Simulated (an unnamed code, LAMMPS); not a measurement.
# Which site? N in place of O in glassy 52SiO2-24B2O3-12Na2O-12CaO (mol %) (84 atoms), part 2 of 3

At which site of glassy 52SiO2-24B2O3-12Na2O-12CaO (mol %) (84 atoms) does N in place of O cost least, and what about the site decides it?

unnamed code; Kohn-Sham DFT, PBE, PAW (set soft_2), plane waves.

The cell: 13 Si, 12 B, 6 Na, 3 Ca and 50 O. The quench rate of 50 K/ps is orders of magnitude faster than experiment. The starting topology of bonds comes from the classical model. The Brillouin zone is sampled at Γ only, in a cell whose shortest periodic width is 10 Å.

So far. Step 2 (Single point at the start): The r.m.s. force at the start is 1.1 eV/Å. Step 3 (Relaxation): The relaxation converged after 12 steps, 7.22 eV below its start, with a largest force component of 0.038 eV/Å.

### Step 4. Single point at the relaxed geometry

The electronic structure is read at the final geometry, in a run of its own.

input.yaml reads:

```yaml
crystal:
  lattice:
    - [9.83552, 0.0, 0.0]
    - [0.0, 9.83552, 0.0]
    - [0.0, 0.0, 9.83552]
  atoms:
    - { symbol: Si, position: [0.59801, 0.11054, 0.41551] }
    - { symbol: Si, position: [0.54484, 0.78745, 0.76077] }
    - { symbol: Si, position: [0.11021, 0.55974, 0.65812] }
    - { symbol: Si, position: [0.43519, 0.5692, 0.11121] }
    - { symbol: Si, position: [0.87349, 0.26268, 0.46034] }
    - { symbol: Si, position: [0.5081, 0.14269, 0.05915] }
    [... 72 atom lines left out ...]
    - { symbol: O, position: [0.22728, 0.31265, 0.28346] }
    - { symbol: O, position: [0.94721, 0.62934, 0.43746] }
    - { symbol: O, position: [0.09817, 0.1302, 0.12732] }
    - { symbol: O, position: [0.68007, 0.52327, 0.72631] }
    - { symbol: O, position: [0.55498, 0.75284, 0.92166] }
    - { symbol: O, position: [0.79531, 0.38475, 0.09381] }
kpoints:
  mp_grid: { grid: [1, 1, 1] }
hamiltonian:
  xc: pbe
scf:
  occupations: { method: fermi_dirac, width: 0.025 }
output:
  forces: true
  stress: true
  populations: true
  dos:
    method: { smearing: { sigma: 0.08 } }
    de: 0.1
    projected: { site_lists: { B: [B], Ca: [Ca], Na: [Na], O: [O], Si: [Si] } }
  eigenvalues: true
  write_density: true
  write_potential: true
  volumetric_format: npy
  elf: true
```

The run is started by

```sh
$ dft run input.yaml --threads 4 --pin off --max-ram 8192MiB --backend cpu --events-out ev --progress --plain --runs-dir out
```

Numbers of over 12 decimals in the logs are rounded to 6 here.

The log of the run:

```text
[...]
Crystal: 84 atoms, lattice volume = 951.463 Å³
Basis set: ecut = 420 eV, 18805 PW (Γ), exchange–correlation on 144×144×144 points (8 copies of the dense FFT grid, shifted against one another)
Bands: 320, of which v1, the nominal top of the filled ones, is band 236 counted from 1 (235 counted from 0)
Symmetry: 1 space group operations
[...]
k-points: 1
[...]
SCF iter   1: F=—  HF=-52962.265866 eV  |F-HF|=—  |Δ(HF+E_count)|=         —  Δρ=2.91e-3  dr2=8.61e-2  ethr=1.77e-3  ⟨swp⟩=7.0  Hψ=1542  notcnv=0  defer=48
[...]
SCF iter   9: F=-52962.266424 eV  HF=-52962.266424 eV  |F-HF|=3.04e-8  |Δ(HF+E_count)|=   5.09e-8  Δρ=1.90e-6  dr2=3.70e-8  ethr=2.12e-11  ⟨swp⟩=19.0  Hψ=2851  notcnv=0
SCF 1 converged in 9 iterations: F = -52962.266424 eV  dr2 = 3.70e-8
[...]
SCF converged after 9 iterations
Free energy (F): -52962.266424 eV
[...]
Internal energy: -52962.266424 eV  (E = F + TS)
E sigma→0 (E₀):  -52962.266424 eV
Fermi energy:    6.953699 eV
[...]
--- Forces (eV/Å), atoms counted from 1 ---
  atom   1  Si     0.01960568     0.00355722    -0.00259676
  atom   2  Si    -0.00365822     0.01355906    -0.00046461
  atom   3  Si    -0.01856784     0.00811974    -0.02007435
  atom   4  Si     0.02531328     0.01436298    -0.00250298
  atom   5  Si    -0.00428592     0.00111426    -0.00414643
  atom   6  Si    -0.00698897    -0.00796592    -0.01365537
  atom   7  Si     0.01114885    -0.01616334     0.01371668
  atom   8  Si     0.02660294    -0.01496218    -0.01841319
  atom   9  Si     0.01494337    -0.02159774    -0.00951237
  atom  10  Si     0.00005553    -0.00617974    -0.00961369
  atom  11  Si    -0.00160108    -0.00745922    -0.00909662
  atom  12  Si    -0.00505241    -0.01836008    -0.00198750
  atom  13  Si    -0.00991891    -0.00735919     0.00646079
  atom  14  B      0.01225585    -0.02241349     0.01646118
[...]
atom  83  O     -0.01467508    -0.01066898     0.00946906
  atom  84  O      0.00773446    -0.00332481    -0.00033614
  max |Σ_I F_I| component: 7.72e-5 eV/Å
--- Stress (GPa, compression-positive) ---
        2.738689       0.212234       2.488620
        0.212227       1.121736       0.583835
        2.488632       0.583847       2.202520
  P = ⅓ Tr σ = 2.0210 GPa (20.210 kbar)
--- Band table (eV) ---
[...]
--- Löwdin populations: 84 sites ---
  site symbol       q [e]
     0     Si      2.3393
     1     Si      2.2422
     2     Si      2.3158
[...]
83      O      6.6398
  spilling = 0.010430 (of n_electrons = 472.000000)
```

Run time: 12 s. Hardware: 4 threads of Arm Neoverse V2, shared host; peak memory 1.2 GiB; 45 s of CPU time.

The run gave:

```yaml
free_energy: -52962.2664 eV
free_energy_per_atom: -630.5032 eV/atom
scf_cycles: 9
pressure: 2.021 GPa
r_m_s_force_component: 0.01198 eV/Å
longest_force: 0.04816 eV/Å
fermi_energy: 6.954 eV
spacing_of_highest_filled_and_lowest_empty_level: 3.74 eV
spilling_of_the_projection: 0.01043
```

### Step 5. N on a site of O, site O47

The site has 2 bonded neighbours (B2) at 1.42 Å on average, by cutoffs that count no bonds between two metal atoms or like ions. The change is made in the relaxed cell and the atoms are relaxed again, with spin allowed.

input.yaml reads:

```yaml
crystal:
  lattice:
    - [9.83552, 0.0, 0.0]
    - [0.0, 9.83552, 0.0]
    - [0.0, 0.0, 9.83552]
  atoms:
    [... atom lines 1 to 43 left out ...]
    - { symbol: O, position: [0.56818, 0.98466, 0.04256] }
    - { symbol: O, position: [0.2197, 0.06996, 0.36369] }
    - { symbol: O, position: [0.88614, 0.83027, 0.56189] }
    - { symbol: "N", position: [0.27378, 0.28325, 0.89498], spin: 0.6 }
    - { symbol: O, position: [0.70043, 0.82041, 0.71266] }
    - { symbol: O, position: [0.57899, 0.98297, 0.3204] }
    - { symbol: O, position: [0.32524, 0.57379, 0.99156] }
    [... atom lines 51 to 84 left out ...]
magnetization:
  spin_polarized: true
kpoints:
  mp_grid: { grid: [1, 1, 1] }
hamiltonian:
  xc: pbe
scf:
  occupations: { method: fermi_dirac, width: 0.025 }
  lower_state_search: "off"
output:
  forces: true
  eigenvalues: true
relax:
  f_tol: 0.05
  max_steps: 90
```

The log of the run:

```text
[...]
Crystal: 84 atoms, lattice volume = 951.463 Å³
Basis set: ecut = 420 eV, 18805 PW (Γ), exchange–correlation on 144×144×144 points (8 copies of the dense FFT grid, shifted against one another)
Bands: 321, of which v1, the nominal top of the filled ones, is band 236 counted from 1 (235 counted from 0)
Symmetry: 1 space group operations
[...]
k-points: 1
[...]
Starting moments: Σ|m| = 1.8 μB on 3 of 84 sites
[...]
SCF iter   1: F=—  HF=-52827.804929 eV  |F-HF|=—  |Δ(HF+E_count)|=         —  Δρ=5.79e-2 (↑5.47e-2 ↓5.79e-2)  dr2=1.56e2  dr2_m=3.74e-1  M=0.004 μB ∫|m|=0.254 μB  β_m=0.30  ethr=3.10e-3  ⟨swp⟩=9.0  Hψ=3283  notcnv=0  defer=99
[...]
spin=Collinear: Kerker preconditioning applied to the charge; magnetization (m = ρ↑ − ρ↓) channel mixes plain (no charge-response kernel on spin).
SCF iter   2: F=—  HF=-52803.630554 eV  |F-HF|=—  |Δ(HF+E_count)|=    2.42e1  Δρ=3.69e-2 (↑3.48e-2 ↓3.69e-2)  dr2=8.65e1  dr2_m=1.78e-1  M=0.017 μB ∫|m|=0.205 μB  β_m=0.30  ethr=3.10e-3  ⟨swp⟩=3.0  Hψ=1205  notcnv=0  defer=162
[...]
SCF iter  10: F=—  HF=-52776.334555 eV  |F-HF|=—  |Δ(HF+E_count)|=   7.46e-2  Δρ=2.92e-3 (↑2.92e-3 ↓2.27e-3)  dr2=4.39e-1  dr2_m=2.19e-2  M=1.000 μB ∫|m|=1.060 μB  β_m=0.30  ethr=2.12e-4  ⟨swp⟩=5.0  Hψ=996  notcnv=0  defer=154
[...]
spin-set hold released at iteration 10 (site moments contracting): the magnetisation degrees of freedom join the quasi-Newton model from the next iteration; the mixer history was flushed
SCF iter  11: F=—  HF=-52776.329149 eV  |F-HF|=—  |Δ(HF+E_count)|=   5.41e-3  Δρ=2.06e-3 (↑2.06e-3 ↓1.73e-3)  dr2=3.69e-1  dr2_m=1.32e-2  M=1.000 μB ∫|m|=1.067 μB  β_m=0.65  ethr=9.33e-5  ⟨swp⟩=2.0  Hψ=504  notcnv=0  defer=154
[...]
spin=Collinear: Resta preconditioning applied to the charge; magnetization (m = ρ↑ − ρ↓) channel mixes plain (no charge-response kernel on spin).
SCF iter  12: F=—  HF=-52776.258166 eV  |F-HF|=—  |Δ(HF+E_count)|=   7.10e-2  Δρ=1.12e-3 (↑9.14e-4 ↓1.12e-3)  dr2=7.36e-2  dr2_m=7.32e-4  M=1.000 μB ∫|m|=1.089 μB  β_m=0.73  ethr=7.83e-5  ⟨swp⟩=5.0  Hψ=844  notcnv=0  defer=154
[...]
SCF iter  17: F=-52776.245103 eV  HF=-52776.245102 eV  |F-HF|=1.19e-6  |Δ(HF+E_count)|=   2.40e-5  Δρ=1.62e-5 (↑1.62e-5 ↓1.59e-5)  dr2=8.67e-6  dr2_m=9.46e-8  M=1.000 μB ∫|m|=1.097 μB  ethr=1.13e-8  ⟨swp⟩=4.5  Hψ=2186  notcnv=0
SCF 1 converged in 17 iterations: F = -52776.245103 eV  dr2 = 8.67e-6
[...]
relax step   1: F+E_penalty+E_count = -52776.24510288 eV  Δ(F+E_penalty+E_count) = +0.000e0 eV  max|allowed force component| = 1.530e0 eV/Å  Δτ_max = 0.0000 Å  (17 SCF iters, dr2 threshold 6.25e-5 eV, accepted)
[...]
relax step   2: F+E_penalty+E_count = -52776.45240269 eV  Δ(F+E_penalty+E_count) = -2.073e-1 eV  max|allowed force component| = 8.910e-1 eV/Å  Δτ_max = 0.0848 Å  (7 SCF iters, dr2 threshold 1.00e-4 eV, accepted)
[...]
relax step   3: F+E_penalty+E_count = -52776.54375331 eV  Δ(F+E_penalty+E_count) = -9.135e-2 eV  max|allowed force component| = 3.382e-1 eV/Å  Δτ_max = 0.1339 Å  (8 SCF iters, dr2 threshold 4.96e-5 eV, accepted)
[...]
relax step   4: F+E_penalty+E_count = -52776.56638035 eV  Δ(F+E_penalty+E_count) = -2.263e-2 eV  max|allowed force component| = 2.086e-1 eV/Å  Δτ_max = 0.0371 Å  (6 SCF iters, dr2 threshold 1.65e-5 eV, accepted)
[...]
relax step   5: F+E_penalty+E_count = -52776.57867710 eV  Δ(F+E_penalty+E_count) = -1.230e-2 eV  max|allowed force component| = 8.881e-2 eV/Å  Δτ_max = 0.0376 Å  (8 SCF iters, dr2 threshold 6.27e-6 eV, accepted)
[...]
relax step   6: F+E_penalty+E_count = -52776.55491691 eV  Δ(F+E_penalty+E_count) = +2.376e-2 eV  max|allowed force component| = 2.077e-1 eV/Å  Δτ_max = 0.1399 Å  (10 SCF iters, rejected (line search))
[...]
relax step   7: F+E_penalty+E_count = -52776.58910208 eV  Δ(F+E_penalty+E_count) = -1.042e-2 eV  max|allowed force component| = 4.928e-2 eV/Å  Δτ_max = 0.0595 Å  (10 SCF iters, accepted)
SCF converged after 10 iterations
Magnetization: 1.0000 μB (236.0000 up, 235.0000 down)
Absolute magnetization: 1.1108 μB (∫|ρ↑−ρ↓|, with the PAW one-centre terms)
[...]
Per-site moments (μB) at R_I (Å): [(4.790117793029622e-6, 0.650783), (-1.0669204149507316e-5, 0.669263), (2.176144360388944e-6, 0.652552), (2.6743178918806463e-6, 0.659580), (6.075569504997971e-5, 0.662509), [...]
Free energy (F): -52776.589102 eV
[...]
Internal energy: -52776.589102 eV  (E = F + TS)
E sigma→0 (E₀):  -52776.589102 eV
Fermi energy:    5.647285 eV
[...]
--- Forces (eV/Å), atoms counted from 1 ---
  atom   1  Si     0.00414473    -0.02866393     0.00069760
  atom   2  Si    -0.00058158     0.00243351    -0.00030823
  atom   3  Si     0.00403949     0.01467616     0.00194869
  atom   4  Si    -0.00741675    -0.01283179    -0.00309694
  atom   5  Si    -0.00053074    -0.00449146    -0.01483142
  atom   6  Si    -0.01816883     0.00110446     0.02607986
  atom   7  Si     0.00153447    -0.03320704     0.00350972
  atom   8  Si    -0.00290866     0.01592611    -0.01648347
  atom   9  Si     0.01583474    -0.01597645     0.02059014
  atom  10  Si     0.04927976    -0.00503524    -0.02147973
  atom  11  Si     0.02628391     0.01457241    -0.00846998
  atom  12  Si     0.00864099     0.01388127     0.01443821
  atom  13  Si     0.00194338    -0.02877308     0.00763799
  atom  14  B     -0.01168071     0.00701215    -0.01556362
[...]
atom  83  O     -0.00771368    -0.00301662    -0.00354601
  atom  84  O     -0.00525605     0.00601204     0.00716749
  max |Σ_I F_I| component: 4.40e-5 eV/Å
--- Band table (eV) ---
[...]
--- Relaxed structure (7 steps of the walk, 6 accepted, 0 SCFs on fresh bases) ---
  F+E_penalty+E_count = -52776.58910208 eV   max|allowed force component| = 4.928e-2 eV/Å
  atoms:
    - { symbol: Si, position: [0.599970, 0.108678, 0.411389] }
    - { symbol: Si, position: [0.546148, 0.784973, 0.760987] }
    - { symbol: Si, position: [0.111574, 0.561395, 0.658522] }
    - { symbol: Si, position: [0.432975, 0.569366, 0.114273] }
[...]
- { symbol: O, position: [0.791472, 0.385591, 0.096364] }
```

The job ended after 2.4 min (4 threads; peak memory 2 GiB).

The relaxation converged after 7 steps, 0.344 eV below its start, with a largest force component of 0.049 eV/Å.

A closer look about the N atom, after relaxation: 10 atoms, nearest first, numbered in the order of the input, with positions taken from that point.

| atom | x | y | z | distance (Å) | bonds | moment (μB) |
| --- | --- | --- | --- | --- | --- | --- |
| N47 | 0.00 | 0.00 | 0.00 | 0.00 | 3 | 0.37 |
| B22 | -1.37 | 0.21 | -0.18 | 1.40 | 3 | 0.00 |
| B18 | 1.35 | -0.04 | -0.67 | 1.51 | 4 | 0.00 |
| O55 | -1.76 | -0.22 | -1.43 | 2.28 | 3 | 0.10 |
| O73 | 2.35 | -0.61 | 0.21 | 2.44 | 2 | 0.01 |
| O72 | 1.22 | -1.03 | -1.88 | 2.47 | 4 | 0.03 |
| O76 | 1.77 | 1.24 | -1.29 | 2.52 | 2 | 0.00 |
| O39 | -2.27 | 0.76 | 0.78 | 2.52 | 3 | 0.00 |
| Na29 | -0.15 | -2.59 | -0.37 | 2.62 | 5 | 0.00 |
| O36 | 0.89 | -1.33 | 2.46 | 2.94 | 2 | 0.01 |

The column of bonds counts only the pairs O-Si within 2.08 Å, O-B within 1.83 Å, O-Na within 2.73 Å, O-Ca within 2.88 Å, B-N within 1.89 Å, Na-N within 3.02 Å; other neighbours, such as metal atoms beside each other in a compound, aren't counted, and periodic images can show an atom twice.

The largest move is 0.30 Å, by N47.

### Step 6. N on a site of O, site O58

The site has 4 bonded neighbours (Na3B) at 2.13 Å on average. 

Input and log are left out; they have the form of those shown for this kind of step.

It took 2.4 min on 4 threads of Arm Neoverse V2, shared host; peak memory 2 GiB.

The relaxation converged after 8 steps, 0.166 eV below its start, with a largest force component of 0.041 eV/Å.

### Step 7. N on a site of O, site O61

The site has 3 bonded neighbours (NaSiB) at 1.82 Å on average. 

Input and log are left out; they have the form of those shown for this kind of step.

It took 3.4 min on 4 threads of Arm Neoverse V2, shared host; peak memory 2 GiB; 13 min of CPU time.

The relaxation converged after 11 steps, 0.171 eV below its start, with a largest force component of 0.040 eV/Å.

The surroundings of the N atom, after relaxation, nearest first, numbered as they follow in the input and with coordinates relative to it.

| atom | x | y | z | distance (Å) | bonds | moment (μB) |
| --- | --- | --- | --- | --- | --- | --- |
| N61 | 0.00 | 0.00 | 0.00 | 0.00 | 4 | 0.33 |
| B19 | -0.66 | 0.71 | -1.04 | 1.42 | 3 | -0.01 |
| Si13 | 0.71 | -1.01 | 1.15 | 1.69 | 4 | 0.00 |
| O43 | -0.18 | 0.74 | -2.28 | 2.41 | 4 | 0.10 |
| O40 | -1.72 | 1.57 | -0.62 | 2.41 | 4 | 0.01 |
| O80 | 0.55 | -0.09 | 2.46 | 2.52 | 2 | 0.07 |
| O41 | 2.26 | -1.04 | 0.51 | 2.54 | 3 | 0.01 |
| Na28 | 1.39 | -0.79 | -1.99 | 2.55 | 5 | 0.00 |
| O84 | -0.92 | -2.40 | -0.97 | 2.75 | 2 | 0.01 |
| Na26 | 2.27 | 1.61 | -0.24 | 2.79 | 3 | 0.00 |

The column of bonds counts only the pairs O-Si within 2.08 Å, O-B within 1.83 Å, O-Na within 2.71 Å, O-Ca within 2.88 Å, Si-N within 2.08 Å, B-N within 1.82 Å, Na-N within 2.77 Å, Ca-N within 3.29 Å; other neighbours, such as metal atoms beside each other in a compound, aren't counted, and periodic images can show an atom twice.

The largest move is 0.17 Å, by N61.

[end of part 2 of 3]

[Logs are printed without paths, hosts, clocks, repeated set-up lines and the standing remarks that a program may print on its own settings, such as how far it seeks lower states.]

[Hosts, paths, dates, database ids (printed as entryN), source tags and the programs' standing remarks are cut or masked in the printed files.]
